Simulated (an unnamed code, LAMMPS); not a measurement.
# Liquid (K,Li)2CO3 at 1100 K (102 atoms) in motion, part 2 of 3

Wanted: a short trajectory of liquid (K,Li)2CO3 at 1100 K (102 atoms) with its pair distributions.

unnamed code; Kohn-Sham DFT, PBE, PAW (set soft_2), plane waves.

The cell: 17 C, 51 O, 13 K and 21 Li. The starting topology of bonds comes from the classical model. Sampling is at Γ alone, for a cell whose shortest periodic width is 11 Å.

So far. Step 3 (Single point at the start): Neighbours are counted within 2.58 Å (O-Li), 1.73 Å (O-C), 3.52 Å (O-K).

## Step 4: Dynamics at 1100 K

A Nosé–Hoover thermostat steers the temperature while disturbing the dynamics little. The time step is 1.0 fs.

File input.yaml:

```yaml
crystal:
  lattice:
    - [11.45401, 0.0, 0.0]
    - [0.0, 11.45401, 0.0]
    - [0.0, 0.0, 11.45401]
  atoms:
    [... the 102 atom lines of step 3 ...]
kpoints:
  mp_grid: { grid: [1, 1, 1] }
hamiltonian:
  xc: pbe
scf:
  occupations: { method: fermi_dirac, width: 0.025 }
output:
  forces: true
md:
  timestep: 1.0
  n_steps: 252
  ensemble: nvt_nose_hoover
  temperature: 1100
  initial_velocities: maxwell_boltzmann
  seed: 2598
```

On the command line:

```bash
$ dft run input.yaml --threads 4 --pin off --max-ram 8192MiB --backend cpu --events-out ev --progress --plain --runs-dir out
```

Numbers of over 12 decimals in the logs are rounded to 6 here.

The log of the run:

```text
Warning: md: disabling space-group detection — thermal motion breaks the input geometry's symmetry, so no spatial operation reduces the k-mesh or symmetrises the density; time reversal is kept, so that k and −k are solved as one point where they differ and the mesh holds both, and exact exchange and, on two spinor components, a DFT+U term hold to it where the run has them: [...]
[...]
Crystal: 102 atoms, lattice volume = 1502.701 Å³
Basis set: ecut = 420 eV, 29423 PW (Γ), exchange–correlation on 160×160×160 points (8 copies of the dense FFT grid, shifted against one another)
Bands: 379, of which v1, the nominal top of the filled ones, is band 277 counted from 1 (276 counted from 0)
Symmetry: 1 space group operations
k-points: 1
[...]
SCF iter   1: F=—  HF=-57527.922078 eV  |F-HF|=—  |Δ(HF+E_count)|=         —  Δρ=2.97e-3  dr2=2.62e-1  ethr=1.77e-3  ⟨swp⟩=6.0  Hψ=1633  notcnv=0  defer=51
[...]
SCF iter  10: F=-57527.876299 eV  HF=-57527.876299 eV  |F-HF|=2.55e-8  |Δ(HF+E_count)|=   1.40e-7  Δρ=2.24e-6  dr2=7.06e-8  ethr=1.81e-11  ⟨swp⟩=4.0  Hψ=1068  notcnv=0
SCF 1 converged in 10 iterations: F = -57527.876299 eV  dr2 = 7.06e-8
[...]
md step     0: t =     0.00 fs  T =  1100.0 K  F+E_penalty+E_count = -57527.87629891 eV  E_kin = 14.360786 eV  conserved = -57513.51551303 eV  (10 SCF iters)
[... from here on, the SCF cycles and remarks between the steps are left out ...]
md step     1: t =     1.00 fs  T =  1132.0 K  F+E_penalty+E_count = -57528.29787647 eV  E_kin = 14.778236 eV  conserved = -57513.51962997 eV  (9 SCF iters)
md step     2: t =     2.00 fs  T =  1209.9 K  F+E_penalty+E_count = -57529.32603972 eV  E_kin = 15.795888 eV  conserved = -57513.53002327 eV  (9 SCF iters)
md step     3: t =     3.00 fs  T =  1321.1 K  F+E_penalty+E_count = -57530.79133755 eV  E_kin = 17.246682 eV  conserved = -57513.54405373 eV  (9 SCF iters)
md step     4: t =     4.00 fs  T =  1447.8 K  F+E_penalty+E_count = -57532.46168326 eV  E_kin = 18.900860 eV  conserved = -57513.55896586 eV  (9 SCF iters)
md step     5: t =     5.00 fs  T =  1571.1 K  F+E_penalty+E_count = -57534.08707247 eV  E_kin = 20.510541 eV  conserved = -57513.57205593 eV  (7 SCF iters)
md step     6: t =     6.00 fs  T =  1673.9 K  F+E_penalty+E_count = -57535.44333898 eV  E_kin = 21.853550 eV  conserved = -57513.58069316 eV  (6 SCF iters)
md step     7: t =     7.00 fs  T =  1744.4 K  F+E_penalty+E_count = -57536.37288451 eV  E_kin = 22.773141 eV  conserved = -57513.58346946 eV  (5 SCF iters)
md step     8: t =     8.00 fs  T =  1777.0 K  F+E_penalty+E_count = -57536.80660110 eV  E_kin = 23.198971 eV  conserved = -57513.58128863 eV  (5 SCF iters)
md step     9: t =     9.00 fs  T =  1772.2 K  F+E_penalty+E_count = -57536.75279708 eV  E_kin = 23.136850 eV  conserved = -57513.57662548 eV  (5 SCF iters)
md step    10: t =    10.00 fs  T =  1733.9 K  F+E_penalty+E_count = -57536.26317996 eV  E_kin = 22.636709 eV  conserved = -57513.57154016 eV  (10 SCF iters)
md step    11: t =    11.00 fs  T =  1667.0 K  F+E_penalty+E_count = -57535.40279779 eV  E_kin = 21.763689 eV  conserved = -57513.56648360 eV  (5 SCF iters)
md step    12: t =    12.00 fs  T =  1577.1 K  F+E_penalty+E_count = -57534.24126887 eV  E_kin = 20.588829 eV  conserved = -57513.56074877 eV  (5 SCF iters)
md step    13: t =    13.00 fs  T =  1470.3 K  F+E_penalty+E_count = -57532.86051899 eV  E_kin = 19.195496 eV  conserved = -57513.55368565 eV  (5 SCF iters)
md step    14: t =    14.00 fs  T =  1354.7 K  F+E_penalty+E_count = -57531.36280803 eV  E_kin = 17.686547 eV  conserved = -57513.54545188 eV  (5 SCF iters)
md step    15: t =    15.00 fs  T =  1239.5 K  F+E_penalty+E_count = -57529.86816994 eV  E_kin = 16.181711 eV  conserved = -57513.53696206 eV  (5 SCF iters)
md step    16: t =    16.00 fs  T =  1134.0 K  F+E_penalty+E_count = -57528.50144803 eV  E_kin = 14.805047 eV  conserved = -57513.52938885 eV  (5 SCF iters)
md step    17: t =    17.00 fs  T =  1047.0 K  F+E_penalty+E_count = -57527.37529668 eV  E_kin = 13.668362 eV  conserved = -57513.52371380 eV  (4 SCF iters)
md step    18: t =    18.00 fs  T =   984.8 K  F+E_penalty+E_count = -57526.57548752 eV  E_kin = 12.856766 eV  conserved = -57513.52050345 eV  (4 SCF iters)
md step    19: t =    19.00 fs  T =   951.4 K  F+E_penalty+E_count = -57526.15234467 eV  E_kin = 12.420265 eV  conserved = -57513.51981177 eV  (5 SCF iters)
md step    20: t =    20.00 fs  T =   947.7 K  F+E_penalty+E_count = -57526.11982366 eV  E_kin = 12.372889 eV  conserved = -57513.52119881 eV  (10 SCF iters)
md step    21: t =    21.00 fs  T =   972.7 K  F+E_penalty+E_count = -57526.46208819 eV  E_kin = 12.699215 eV  conserved = -57513.52384252 eV  (5 SCF iters)
md step    22: t =    22.00 fs  T =  1023.8 K  F+E_penalty+E_count = -57527.14578461 eV  E_kin = 13.366393 eV  conserved = -57513.52681835 eV  (4 SCF iters)
md step    23: t =    23.00 fs  T =  1098.2 K  F+E_penalty+E_count = -57528.13326628 eV  E_kin = 14.336764 eV  conserved = -57513.52970328 eV  (5 SCF iters)
[...]
md step   245: t =   245.00 fs  T =  1048.8 K  F+E_penalty+E_count = -57535.39690851 eV  E_kin = 13.692376 eV  conserved = -57513.56618136 eV  (5 SCF iters)
md step   246: t =   246.00 fs  T =  1020.1 K  F+E_penalty+E_count = -57535.04462171 eV  E_kin = 13.318322 eV  conserved = -57513.56091092 eV  (5 SCF iters)
md step   247: t =   247.00 fs  T =  1001.6 K  F+E_penalty+E_count = -57534.82641679 eV  E_kin = 13.075747 eV  conserved = -57513.55926906 eV  (5 SCF iters)
md step   248: t =   248.00 fs  T =   995.0 K  F+E_penalty+E_count = -57534.76686042 eV  E_kin = 12.989854 eV  conserved = -57513.56036054 eV  (5 SCF iters)
md step   249: t =   249.00 fs  T =   999.5 K  F+E_penalty+E_count = -57534.85198708 eV  E_kin = 13.048749 eV  conserved = -57513.56182598 eV  (5 SCF iters)
md step   250: t =   250.00 fs  T =  1013.7 K  F+E_penalty+E_count = -57535.06186453 eV  E_kin = 13.233714 eV  conserved = -57513.56218306 eV  (10 SCF iters)
md step   251: t =   251.00 fs  T =  1037.0 K  F+E_penalty+E_count = -57535.39133340 eV  E_kin = 13.538705 eV  conserved = -57513.56205872 eV  (5 SCF iters)
md step   252: t =   252.00 fs  T =  1069.4 K  F+E_penalty+E_count = -57535.84054513 eV  E_kin = 13.961471 eV  conserved = -57513.56359125 eV  (10 SCF iters)
SCF converged after 10 iterations
Free energy (F): -57535.840545 eV
[...]
Internal energy: -57535.840545 eV  (E = F + TS)
E sigma→0 (E₀):  -57535.840545 eV
Fermi energy:    4.513248 eV
[...]
--- Forces (eV/Å), atoms counted from 1 ---
  atom   1  C     -4.04182405    -0.85159794     1.38253960
  atom   2  O      0.53545075     0.49228730    -0.52445291
  atom   3  O      2.26984168     0.53410521     0.36714963
  atom   4  O      0.44232559     0.21688506    -0.37854307
  atom   5  C     -0.72397038    -1.10526273     0.28323498
  atom   6  O      0.80182040     0.50819831     0.03063767
  atom   7  O      0.79002311     0.74854311     0.36224193
  atom   8  O      0.23663415    -0.18240991    -0.19472638
  atom   9  C      1.17534342     3.61700607     4.33473508
  atom  10  O     -2.25501843    -1.87444942    -0.60012671
  atom  11  O      0.11440928    -3.38720563    -2.51801418
  atom  12  O      1.21973563     1.12225404    -1.81988018
  atom  13  C      2.28129506    -1.58593886    -0.29782529
  atom  14  O     -0.48699111     2.38563320     0.16389016
[...]
atom 101  Li     0.03059996     0.69944102     0.26838237
  atom 102  Li     0.51976664    -0.47030758    -0.37941046
  max |Σ_I F_I| component: 7.80e-5 eV/Å
--- MD trajectory: 252 steps, t = 0.0 → 252.0 fs ---
  final state: T = 1069.4 K   F+E_penalty+E_count = -57535.84054513 eV   E_kin = 13.961471 eV
  conserved energy: peak-to-peak 8.448e-2 eV (8.282e-4 eV/atom) over 252.0 fs
```

Run time: 34 min. Hardware: 4 threads of Arm Neoverse V2, shared host; peak memory 2 GiB.

The program notes that it switched symmetry off.

Rows from the run:

| time (fs) | T (K) | potential (meV/atom) | conserved (meV/atom) |
| --- | --- | --- | --- |
| 0.0 | 1100 | 0.0 | 0.00 |
| 17.0 | 1047 | 4.9 | -0.08 |
| 34.0 | 1346 | -37.2 | -0.21 |
| 50.0 | 1241 | -29.7 | -0.26 |
| 67.0 | 1315 | -47.0 | -0.46 |
| 84.0 | 1070 | -23.5 | -0.16 |
| 101.0 | 1115 | -36.7 | -0.45 |
| 118.0 | 1059 | -35.0 | -0.26 |
| 134.0 | 1443 | -89.1 | -0.63 |
| 151.0 | 1255 | -69.9 | -0.41 |
| 168.0 | 1247 | -74.1 | -0.38 |
| 185.0 | 1055 | -55.1 | -0.32 |
| 202.0 | 1066 | -62.3 | -0.43 |
| 218.0 | 1229 | -88.5 | -0.58 |
| 235.0 | 1278 | -100.2 | -0.72 |
| 252.0 | 1069 | -78.1 | -0.47 |

Mean square displacement from the first frame to the last: C 0.45 Å², O 0.96 Å², K 1.6 Å², Li 1.1 Å².

The mean square displacement by time lag:

| time lag (fs) | C (Å²) | K (Å²) | Li (Å²) | O (Å²) |
| --- | --- | --- | --- | --- |
| 1.0 | 3.6e-4 | 6.4e-5 | 3.5e-4 | 2.0e-4 |
| 11.0 | 0.0306 | 0.00767 | 0.0402 | 0.0209 |
| 16.0 | 0.0450 | 0.0161 | 0.0804 | 0.0375 |
| 27.0 | 0.0535 | 0.0450 | 0.192 | 0.0737 |
| 37.0 | 0.0630 | 0.0820 | 0.294 | 0.114 |
| 47.0 | 0.0859 | 0.127 | 0.378 | 0.168 |
| 53.0 | 0.114 | 0.158 | 0.417 | 0.203 |
| 63.0 | 0.156 | 0.212 | 0.470 | 0.265 |
| 73.0 | 0.164 | 0.269 | 0.519 | 0.331 |
| 79.0 | 0.173 | 0.303 | 0.548 | 0.369 |
| 89.0 | 0.208 | 0.362 | 0.600 | 0.422 |
| 99.0 | 0.243 | 0.420 | 0.651 | 0.472 |
| 110.0 | 0.263 | 0.484 | 0.697 | 0.534 |
| 115.0 | 0.265 | 0.514 | 0.712 | 0.561 |
| 126.0 | 0.281 | 0.582 | 0.739 | 0.612 |

Over the second half of 252 fs the temperature averages 1234 K with swings of 119 K r.m.s. The conserved energy stays within 0.83 meV/atom, peak to peak. From first frame to last K has the largest mean square displacement, 1.6 Å² at the end; the farthest move is 2.47 Å. The run spans 0.25 ps, too short for its means to be equilibrium values.

## Step 5: Distances and neighbours late in the run

The g(r) is a mean over the second half.

Density 1.85 g/cm³, 14.73 Å³ an atom.

Mean of 14 frames. Pair distribution functions g(r), in bins of 0.2 Å:

| r (Å) | total | O-O | O-Li | O-C | O-K | Li-Li | Li-C |
| --- | --- | --- | --- | --- | --- | --- | --- |
| 1.10 | 0.08 | 0.00 | 0.00 | 0.48 | 0.00 | 0.00 | 0.00 |
| 1.30 | 2.98 | 0.00 | 0.00 | 17.90 | 0.00 | 0.00 | 0.00 |
| 1.50 | 0.35 | 0.00 | 0.02 | 2.09 | 0.00 | 0.00 | 0.00 |
| 1.70 | 0.25 | 0.00 | 1.23 | 0.00 | 0.00 | 0.00 | 0.00 |
| 1.90 | 0.87 | 0.00 | 4.22 | 0.00 | 0.00 | 0.00 | 0.03 |
| 2.10 | 0.95 | 1.08 | 3.08 | 0.00 | 0.01 | 0.04 | 0.58 |
| 2.30 | 1.30 | 3.17 | 1.57 | 0.00 | 0.33 | 0.22 | 1.95 |
| 2.50 | 0.66 | 0.33 | 0.79 | 0.00 | 1.64 | 1.00 | 2.25 |
| 2.70 | 0.77 | 0.21 | 0.61 | 0.02 | 2.16 | 1.82 | 3.12 |
| 2.90 | 0.93 | 0.66 | 0.57 | 0.06 | 2.04 | 1.50 | 3.27 |
| 3.10 | 0.96 | 1.04 | 0.74 | 0.34 | 1.20 | 1.15 | 2.26 |
| 3.30 | 1.07 | 1.10 | 0.99 | 0.62 | 1.15 | 1.10 | 1.30 |
| 3.50 | 1.04 | 1.12 | 0.92 | 0.86 | 1.08 | 0.82 | 0.54 |
| 3.70 | 1.06 | 1.08 | 1.09 | 1.00 | 1.04 | 1.36 | 0.28 |
| 3.90 | 1.04 | 0.92 | 1.16 | 1.27 | 1.05 | 1.01 | 0.24 |
| 4.10 | 1.02 | 0.87 | 1.13 | 1.41 | 0.94 | 0.92 | 0.32 |
| 4.30 | 0.93 | 0.78 | 0.82 | 1.42 | 0.92 | 0.65 | 0.42 |
| 4.50 | 0.96 | 0.87 | 0.74 | 1.37 | 1.01 | 0.55 | 0.60 |
| 4.70 | 1.02 | 1.06 | 0.76 | 1.25 | 0.91 | 0.95 | 0.62 |
| 4.90 | 1.02 | 1.20 | 0.87 | 1.05 | 0.96 | 1.14 | 0.74 |
| 5.10 | 1.04 | 1.20 | 1.01 | 0.96 | 0.97 | 1.29 | 0.98 |
| 5.30 | 1.01 | 1.15 | 0.96 | 0.90 | 1.09 | 1.21 | 0.85 |
| 5.50 | 0.96 | 1.05 | 0.89 | 1.00 | 0.98 | 0.93 | 0.81 |

[end of part 2 of 3]

[Logs are printed without paths, hosts, clocks, repeated set-up lines and the standing remarks that a program may print on its own settings, such as how far it seeks lower states.]

[Hosts, paths, dates, database ids (printed as entryN), source tags and the programs' standing remarks are cut or masked in the printed files.]
